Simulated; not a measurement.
## The 3-layer 1T-SnS2 (AA) under a gate

How does the 3-layer 1T-SnS2 (AA) take up charge from its gate?

Calculated with an electronic-structure code; plane-wave DFT, PBE-D3(BJ), built-in PAW.

Most raw output is cut from this account.

### Step 1. Starting point

The cell holds 9 atoms: 6 S and 3 Sn. Cell: a = 3.700 Å, b = 3.700 Å, c = 53.846 Å, α = 90.0°, β = 90.0°, γ = 120.0°. Regions: layer 1: 1T-SnS2, 3 atoms (2 S and 1 Sn); layer 2: 1T-SnS2, 3 atoms (2 S and 1 Sn); layer 3: 1T-SnS2, 3 atoms (2 S and 1 Sn). Vacuum lies along c.

Coordinates:

```cif
data_structure
_symmetry_space_group_name_H-M 'P 1'
_symmetry_Int_Tables_number 1
_cell_length_a 3.7000
_cell_length_b 3.7000
_cell_length_c 53.8455
_cell_angle_alpha 90.000
_cell_angle_beta 90.000
_cell_angle_gamma 120.000
_cell_volume 638.39
loop_
_atom_site_label
_atom_site_type_symbol
_atom_site_fract_x
_atom_site_fract_y
_atom_site_fract_z
_atom_site_occupancy
S1 S 0.66667 0.33333 0.39372 1
Sn2 Sn 0.00000 0.00000 0.41057 1
S3 S 0.33333 0.66667 0.42743 1
S4 S 0.66667 0.33333 0.48314 1
Sn5 Sn 0.00000 0.00000 0.50000 1
S6 S 0.33333 0.66667 0.51686 1
S7 S 0.66667 0.33333 0.57257 1
Sn8 Sn 0.00000 0.00000 0.58943 1
S9 S 0.33333 0.66667 0.60628 1
```

### Step 2. Relaxation

The starting cell is a guess, so the in-plane lattice and the atoms are relaxed first, with the slab cut off from its images along the normal.

Input file input.yaml:

```yaml
crystal:
  lattice:
    - [3.7, 0.0, 0.0]
    - [-1.85, 3.204293994, 0.0]
    - [0.0, 0.0, 53.84550053]
  atoms:
    - { symbol: S, position: [0.6666666667, 0.3333333333, 0.3937190627] }
    - { symbol: Sn, position: [0.0, 0.0, 0.4105743879] }
    - { symbol: S, position: [0.3333333333, 0.6666666667, 0.4274297131] }
    - { symbol: S, position: [0.6666666667, 0.3333333333, 0.4831446748] }
    - { symbol: Sn, position: [0.0, 0.0, 0.5] }
    - { symbol: S, position: [0.3333333333, 0.6666666667, 0.5168553252] }
    - { symbol: S, position: [0.6666666667, 0.3333333333, 0.5725702869] }
    - { symbol: Sn, position: [0.0, 0.0, 0.5894256121] }
    - { symbol: S, position: [0.3333333333, 0.6666666667, 0.6062809373] }
  periodic: [true, true, false]
kpoints:
  mp_grid: { grid: [12, 12, 1] }
hamiltonian:
  xc: pbe
  dispersion: d3bj
scf:
  occupations: { method: fermi_dirac, width: 0.05 }
  convergence: { dr2_threshold: 1.0e-09 }
relax:
  f_tol: 0.004
  max_steps: 90
  cell: {}
output:
  write_potential: true
  write_density: true
  volumetric_format: npy
```

Launch:

```
> dft run input.yaml --threads 4 --pin off --max-ram 16384MiB --backend cpu --events-out ev --progress --plain --runs-dir out
```

Run time: 4.6 min. Hardware: 4 threads of Arm Neoverse N1, shared host; peak memory 1.5 GiB; 18 min of CPU time.

Relaxation path:

| step | energy less that of the first step (eV) | largest force component (eV/Å) | volume (Å³) |
| --- | --- | --- | --- |
| 1 | 0.0000 | 6.1187 | 638.39 |
| 2 | -6.9159 | 3.3150 | 667.05 |
| 3 | -9.4283 | 1.5540 | 664.17 |
| 4 | -10.0180 | 0.3522 | 654.98 |
| 5 | -10.2063 | 0.2128 | 650.48 |
| 6 | -10.3374 | 0.1222 | 643.25 |
| 7 | -10.4290 | 0.0814 | 635.59 |
| 8 | -10.4791 | 0.0329 | 629.16 |
| 9 | -10.4935 | 0.0138 | 626.62 |
| 10 | -10.4932 | 0.0615 | 629.64 |
| 11 | -10.4948 | 0.0018 | 627.90 |
| 12 | -10.4949 | 0.0004 | 627.75 |
| 13* | -10.4940 | 0.0005 | 627.75 |
| 14 | -10.4941 | 0.0016 | 627.35 |
| 15* | -10.4940 | 0.0016 | 627.35 |

Relaxation steps marked * repeat the geometry before them on a plane-wave basis chosen anew for their cell, so energy and pressure can jump there.

Forces are held to the 12 operations that the run works with; a distortion that breaks them can't arise in this run.

| cell as run | before | after | change |
| --- | --- | --- | --- |
| a (Å) | 3.700 | 3.668 | -0.9 % |
| b (Å) | 3.700 | 3.668 | -0.9 % |

The atoms that moved most (Å, along periodic axes as changes of fractional coordinates times the final cell, across vacuum about the mean position):

| atom | dx | dy | dz | length |
| --- | --- | --- | --- | --- |
| S9 | 0.000 | 0.000 | 1.574 | 1.574 |
| S1 | 0.000 | 0.000 | -1.574 | 1.574 |
| Sn8 | 0.000 | 0.000 | 0.999 | 0.999 |
| Sn2 | 0.000 | 0.000 | -0.999 | 0.999 |
| S6 | 0.000 | 0.000 | 0.572 | 0.572 |
| S4 | 0.000 | 0.000 | -0.572 | 0.572 |
| S7 | 0.000 | 0.000 | 0.427 | 0.427 |
| S3 | 0.000 | 0.000 | -0.427 | 0.427 |

The lattice constant a goes from 3.700 to 3.668 Å.

### Step 3. Gated layer, added electrons 0, start network

The slab is cut off from its images along the normal. A charged sheet stands for each gate, the layer takes the opposite charge, and a barrier ahead of the sheet keeps electrons from leaking to it. The uncharged case sets the zero; a dense mesh is needed because few carriers fill a small part of the zone.

The cell differs from the one that the last finished run ended in (c 53.846 → 55.994 Å).

Input file input.yaml:

```yaml
crystal:
  lattice:
    - [3.6678845806, 0.0, 0.0]
    - [-1.8339422903, 3.1764812249, 0.0]
    - [0.0, 0.0, 55.9940385474]
  atoms:
    - { symbol: S, position: [0.6666666667, 0.3333333333, 0.3696822115] }
    - { symbol: Sn, position: [0.0, 0.0, 0.3961572636] }
    - { symbol: S, position: [0.3333333333, 0.6666666667, 0.4225891768] }
    - { symbol: S, position: [0.6666666667, 0.3333333333, 0.4735828298] }
    - { symbol: Sn, position: [0.0, 0.0, 0.5] }
    - { symbol: S, position: [0.3333333333, 0.6666666667, 0.5264171702] }
    - { symbol: S, position: [0.6666666667, 0.3333333333, 0.5774108232] }
    - { symbol: Sn, position: [0.0, 0.0, 0.6038427364] }
    - { symbol: S, position: [0.3333333333, 0.6666666667, 0.6303177885] }
  periodic: [true, true, false]
  symmetry: { detect: true }
kpoints:
  mp_grid: { grid: [48, 48, 1] }
  band_path:
    path: [[0, 0, 0], [0.5, 0, 0], [0.33333333, 0.33333333, 0], [0, 0, 0]]
    npoints: 16
hamiltonian:
  xc: pbe
  dispersion: d3bj
scf:
  occupations: { method: fermi_dirac, width: 0.02585 }
  convergence: { dr2_threshold: 1.0e-10 }
output:
  forces: true
  eigenvalues: true
  dos: { projected: true, e_range: [-3, 3], de: 0.01 }
  write_potential: true
  write_density: true
  volumetric_format: npy
  elf: true
external_charges:
  - { charge: 0, barrier: 10, axis: 3, height: 38.794, sigma: 0.25 }
```

Elapsed: 10 min, on 4 threads; peak memory 4.3 GiB.

This step gave:

| Quantity | Value |
| --- | --- |
| gap on the k-mesh | 1.460 eV |
| gap along the path | 1.460 eV |
| smallest direct gap along the path | 1.713 eV |
| gap, the smaller of path and mesh | 1.460 eV |
| potential beyond the upper barrier and gate, less the barrier, from the Fermi level | 5.905 eV |

Running mean over a fixed 2.5 Å (it still follows the layers) of the planar mean; beyond a gate it holds the 10 eV model barrier. The electron's electrostatic potential energy less the Fermi level by z:

| z (Å) | electron's electrostatic potential energy less the Fermi level (eV) |
| --- | --- |
| 4 | 5.92 |
| 5 | 5.92 |
| 6 | 5.92 |
| 7 | 5.92 |
| 8 | 5.92 |
| 9 | 5.92 |
| 10 | 5.92 |
| 11 | 5.92 |
| 12 | 5.92 |
| 13 | 5.92 |
| 14 | 5.92 |
| 15 | 5.92 |
| 16 | 5.92 |
| 17 | 5.92 |
| 18 | 5.87 |
| 19 | 4.67 |
| 20 | 0.450 |
| 21 | -3.05 |
| 22 | -4.24 |
| 23 | -3.81 |
| 24 | -1.22 |
| 25 | 1.35 |
| 26 | -0.554 |
| 27 | -3.49 |
| 28 | -4.28 |
| 29 | -3.48 |
| 30 | -0.531 |
| 31 | 1.35 |
| 32 | -1.24 |
| 33 | -3.82 |
| 34 | -4.23 |
| 35 | -3.04 |
| 36 | 0.473 |
| 37 | 4.69 |
| 38 | 7.74 |
| 39 | 11.7 |
| 40 | 15.4 |
| 41 | 15.9 |
| 42 | 15.9 |
| 43 | 15.9 |
| 44 | 15.9 |
| 45 | 15.9 |
| 46 | 15.9 |
| 47 | 15.9 |
| 48 | 15.9 |
| 49 | 15.9 |
| 50 | 15.9 |
| 51 | 15.9 |
| 52 | 15.9 |

The density of states has structure finer than the step of the table below, so its rows give means over 0.2 eV, whole bins alone (the curve runs from -3 to 2.71 eV). Peaks (eV: height): -2.58: 13.1, -1.62: 13.7, -1.42: 17.3, -1.32: 13.4, -1.21: 18.2, -1.05: 24.0, -1.02: 20.8.

Table of density of states by energy, zero at the Fermi level of the run, which the smearing sets inside the gap; means over each step:

energy (eV), density of states (states/eV a cell) and a bar:
```
     -2.8        5.9 ############
     -2.6        6.2 #############
     -2.4        4.4 #########
     -2.2        4.8 ##########
     -2.0        5.5 ###########
     -1.8        7.9 ################
     -1.6        8.9 ##################
     -1.4       12.0 ########################
     -1.2       12.5 #########################
     -1.0       14.9 ##############################
     -0.8        4.4 #########
     -0.6        0.0 
     -0.4        0.0 
     -0.2        0.0 
      0.0        0.0 
      0.2        0.0 
      0.4        0.0 
      0.6        0.0 
      0.8        1.3 ###
      1.0        2.3 #####
      1.2        2.8 ######
      1.4        4.7 #########
      1.6        4.4 #########
      1.8        5.7 ###########
      2.0        5.8 ############
      2.2        3.0 ######
      2.4        0.0
```

Projected DOS per atom over height of the atomic layer and energy from the Fermi level. Layers: S Sn S S Sn S S Sn S from below.

Ten even steps from '0' (0.00 states/eV) to '9' (2.74 states/eV), each cell a mean:
```
000000000
000000000
121121121
222121222
121121121
111111111
010010010
000000000
000000000
000000000
000000000
000000000
000000000
202303202
809909908
808404808
505404505
403404304
202303202
202202202
212313212
313212313
```
Columns: height of the atomic layer (Å) from 20.7 to 35.3 (not evenly spaced); rows upwards: energy from the Fermi level (eV) from -2.98 to 2.67.

Electronic bands along the path, in eV, zero at the Fermi level of the run, which the smearing sets inside the gap:

| point | band 36 | band 37 | band 38 | band 39 | band 40 | band 41 | band 42 | band 43 |
| --- | --- | --- | --- | --- | --- | --- | --- | --- |
| Γ | -0.96 | -0.95 | -0.92 | -0.92 | 1.28 | 1.73 | 2.18 | 2.95 |
| halfway | -1.07 | -0.94 | -0.90 | -0.85 | 1.48 | 1.73 | 1.94 | 3.96 |
| M | -1.35 | -1.30 | -1.13 | -1.01 | 0.72 | 0.73 | 0.92 | 3.79 |
| halfway | -1.55 | -1.43 | -1.21 | -1.07 | 1.38 | 1.48 | 1.58 | 4.60 |
| K | -1.52 | -1.52 | -1.12 | -1.12 | 1.38 | 1.78 | 2.17 | 4.80 |
| halfway | -1.59 | -1.34 | -0.97 | -0.82 | 1.98 | 2.01 | 2.01 | 4.63 |
| Γ | -0.96 | -0.95 | -0.92 | -0.92 | 1.28 | 1.73 | 2.18 | 2.95 |

Valence density in the ca plane at fractional y = 0.000, with atoms of Sn within 0.2 Å of it. It is the smooth field of the valence electrons, not physical close to the nuclei.

Ten steps, logarithmic in the rise over the least value, from '0' (0 e/Å³) to '9' (14 e/Å³), each cell a mean:
```
00000000000000000000125898521000000012589852
00000000000000000001123565321000000112356532
00000000000000000011122332221100001112233222
00000000000000000012222111222210001222211122
00000000000000000012222111222210011222211122
00000000000000000012222111222210001222211122
00000000000000000011222222222110001122222222
00000000000000000001123444221100000112344422
00000000000000000000124787421000000012478742
00000000000000000000126998521000000012599852
```
Columns run along c (16.0 Å, from fractional 0.24 to 0.53 of the cell), rows up along a (3.7 Å). Atoms in or near the plane, at fractional coordinates: Sn at (0.40, 0.00), Sn at (0.50, 0.00).

Electrostatic potential energy in the ca plane at fractional y = 0.000, with atoms of Sn within 0.2 Å of it. With pseudopotentials it is smooth inside the atoms' cores, unlike the true potential.

Ten even steps from '0' (-23 eV) to '9' (0 eV), each cell a mean:
```
99999999999999999998730897047899999873089704
99999999999999999998850130168999999875013016
99999999999999999998875213578899999887521357
99999999999999999987777767777889998777776777
99999999999999999987677888776789998767788877
99999999999999999987777777777789998777777777
99999999999999999998776545677899999877654567
99999999999999999998862000368899999886300036
99999999999999999998740584057899999874058405
99999999999999999998721999137899999872199813
```
Columns run along c (16.0 Å, from fractional 0.24 to 0.53 of the cell; values clipped at the 3rd and 97th percentile), rows up along a (3.7 Å). Atoms in or near the plane, at fractional coordinates: Sn at (0.40, 0.00), Sn at (0.50, 0.00).

ELF in the ca plane at fractional y = 0.000, with atoms of Sn within 0.2 Å of it. It is the smooth field of the valence electrons, not physical close to the nuclei.

Ten even steps from '0' (0.00) to '9' (0.76), each cell a mean:
```
00000000000000000000232000321000000023200032
00000000000000000012333222333210001233322233
00000000000000001356664333466631014666433346
00000000000000014689985323689862027998532368
00000000000000125899986213699982038998621369
00000000000000025799986323689972038998632368
00000000000000013578875323578751026787532357
00000000000000000134443333344320002444333334
00000000000000000001233101332100000123310133
00000000000000000000232000221000000023200022
```
Columns run along c (16.0 Å, from fractional 0.24 to 0.53 of the cell), rows up along a (3.7 Å). Atoms in or near the plane, at fractional coordinates: Sn at (0.40, 0.00), Sn at (0.50, 0.00).

The gap, the smaller of path and mesh, is 1.460 eV.

### Step 4. Gated layer, added electrons 1×10¹³ per cm², start atoms

Changes to input.yaml since step 3:

```diff
@@ -17,7 +17,5 @@
   symmetry: { detect: true }
+total_charge: -0.011651
 kpoints:
   mp_grid: { grid: [48, 48, 1] }
-  band_path:
-    path: [[0, 0, 0], [0.5, 0, 0], [0.33333333, 0.33333333, 0], [0, 0, 0]]
-    npoints: 16
 hamiltonian:
@@ -31,3 +29,2 @@
   eigenvalues: true
-  dos: { projected: true, e_range: [-3, 3], de: 0.01 }
   write_potential: true
@@ -35,4 +32,4 @@
   volumetric_format: npy
-  elf: true
 external_charges:
   - { charge: 0, barrier: 10, axis: 3, height: 38.794, sigma: 0.25 }
+  - { charge: 0.011651, axis: 3, height: 40.294, sigma: 0.5 }
```

Wall time 11 min (4 threads); peak memory 4.3 GiB.

Numbers from this step:

* energy at zero smearing: -23491.0087 eV
* potential beyond the upper barrier and gate, less the barrier, from the Fermi level: 4.451 eV

Against the uncharged case this takes +1.45 V.

### Step 5. Gated layer, added electrons 3×10¹³ per cm², start atoms

Changes to input.yaml since step 4:

```diff
@@ -17,3 +17,3 @@
   symmetry: { detect: true }
-total_charge: -0.011651
+total_charge: -0.034953
 kpoints:
@@ -34,2 +34,2 @@
   - { charge: 0, barrier: 10, axis: 3, height: 38.794, sigma: 0.25 }
-  - { charge: 0.011651, axis: 3, height: 40.294, sigma: 0.5 }
+  - { charge: 0.034953, axis: 3, height: 40.294, sigma: 0.5 }
```

The job ended after 9.9 min (4 threads; peak memory 4.3 GiB; 40 min of CPU time).

Against the uncharged case this takes +2.97 V.

### Step 6. Gated layer, added electrons 6×10¹³ per cm², start atoms

Changes to input.yaml since step 5:

```diff
@@ -17,3 +17,3 @@
   symmetry: { detect: true }
-total_charge: -0.034953
+total_charge: -0.069906
 kpoints:
@@ -34,2 +34,2 @@
   - { charge: 0, barrier: 10, axis: 3, height: 38.794, sigma: 0.25 }
-  - { charge: 0.034953, axis: 3, height: 40.294, sigma: 0.5 }
+  - { charge: 0.069906, axis: 3, height: 40.294, sigma: 0.5 }
```

Wall time 11 min (4 threads); peak memory 4.3 GiB; 42 min of CPU time.

Against the uncharged case this takes +5.17 V.

### Step 7. Gated layer, added electrons 10×10¹³ per cm², start atoms

Changes to input.yaml since step 6:

```diff
@@ -17,3 +17,3 @@
   symmetry: { detect: true }
-total_charge: -0.069906
+total_charge: -0.11651
 kpoints:
@@ -34,2 +34,2 @@
   - { charge: 0, barrier: 10, axis: 3, height: 38.794, sigma: 0.25 }
-  - { charge: 0.069906, axis: 3, height: 40.294, sigma: 0.5 }
+  - { charge: 0.11651, axis: 3, height: 40.294, sigma: 0.5 }
```

It took 11 min on 4 threads; peak memory 4.3 GiB.

Running mean over a fixed 2.5 Å (it still follows the layers) of the planar mean; beyond a gate it holds the 10 eV model barrier. Table of electron's electrostatic potential energy less the Fermi level by z:

| z (Å) | electron's electrostatic potential energy less the Fermi level (eV) |
| --- | --- |
| 4 | 5.30 |
| 6 | 5.30 |
| 8 | 5.30 |
| 10 | 5.30 |
| 12 | 5.30 |
| 14 | 5.30 |
| 16 | 5.30 |
| 18 | 5.25 |
| 20 | -0.169 |
| 22 | -4.86 |
| 24 | -1.85 |
| 26 | -1.20 |
| 28 | -4.94 |
| 30 | -1.22 |
| 32 | -2.00 |
| 34 | -5.08 |
| 36 | -0.908 |
| 38 | 3.80 |
| 40 | 8.29 |
| 42 | 7.87 |
| 44 | 7.87 |
| 46 | 7.87 |
| 48 | 7.87 |
| 50 | 7.87 |
| 52 | 7.87 |

Against the uncharged case this takes +8.04 V.

### Step 8. Gated layer, added electrons -1×10¹³ per cm², start atoms

Changes to input.yaml since step 7:

```diff
@@ -17,3 +17,3 @@
   symmetry: { detect: true }
-total_charge: -0.11651
+total_charge: 0.011651
 kpoints:
@@ -34,2 +34,2 @@
   - { charge: 0, barrier: 10, axis: 3, height: 38.794, sigma: 0.25 }
-  - { charge: 0.11651, axis: 3, height: 40.294, sigma: 0.5 }
+  - { charge: -0.011651, axis: 3, height: 40.294, sigma: 0.5 }
```

It took 11 min on 4 threads; peak memory 4.3 GiB.

Against the uncharged case this takes -1.49 V.

### Step 9. Gated layer, added electrons -3×10¹³ per cm², start atoms

Changes to input.yaml since step 8:

```diff
@@ -17,3 +17,3 @@
   symmetry: { detect: true }
-total_charge: 0.011651
+total_charge: 0.034953
 kpoints:
@@ -34,2 +34,2 @@
   - { charge: 0, barrier: 10, axis: 3, height: 38.794, sigma: 0.25 }
-  - { charge: -0.011651, axis: 3, height: 40.294, sigma: 0.5 }
+  - { charge: -0.034953, axis: 3, height: 40.294, sigma: 0.5 }
```

Wall time 11 min (4 threads); peak memory 4.3 GiB.

Against the uncharged case this takes -3.05 V.

### Step 10. Gated layer, added electrons -6×10¹³ per cm²

Changes to input.yaml since step 9:

```diff
@@ -17,5 +17,8 @@
   symmetry: { detect: true }
-total_charge: 0.034953
+total_charge: 0.069906
 kpoints:
   mp_grid: { grid: [48, 48, 1] }
+  band_path:
+    path: [[0, 0, 0], [0.5, 0, 0], [0.33333333, 0.33333333, 0], [0, 0, 0]]
+    npoints: 16
 hamiltonian:
@@ -29,2 +32,3 @@
   eigenvalues: true
+  dos: { projected: true, e_range: [-3, 3], de: 0.01 }
   write_potential: true
@@ -32,4 +36,5 @@
   volumetric_format: npy
+  elf: true
 external_charges:
   - { charge: 0, barrier: 10, axis: 3, height: 38.794, sigma: 0.25 }
-  - { charge: -0.034953, axis: 3, height: 40.294, sigma: 0.5 }
+  - { charge: -0.069906, axis: 3, height: 40.294, sigma: 0.5 }
```

Elapsed: 12 min, on 4 threads; peak memory 4.3 GiB; 48 min of CPU time.

Against the uncharged case this takes -5.33 V.

(Continued in part 2 of 2.)

[Logs are printed without paths, hosts, clocks, repeated set-up lines and the standing remarks that a program may print on its own settings, such as how far it seeks lower states.]

[Hosts, paths, dates, database ids (printed as entryN), source tags and the programs' standing remarks are cut or masked in the printed files.]

[Maps of the electrostatic potential energy from the program leave out the sawtooth potential of an applied field or a dipole correction, so their vacuum need not be flat; planar profiles and work functions include it.]

[The density of states shown here was stored with 400 of the rows of the run's finer table, so its peaks can read low, often by over a quarter, or be missed, and its means over a window can be off by a tenth or more.]
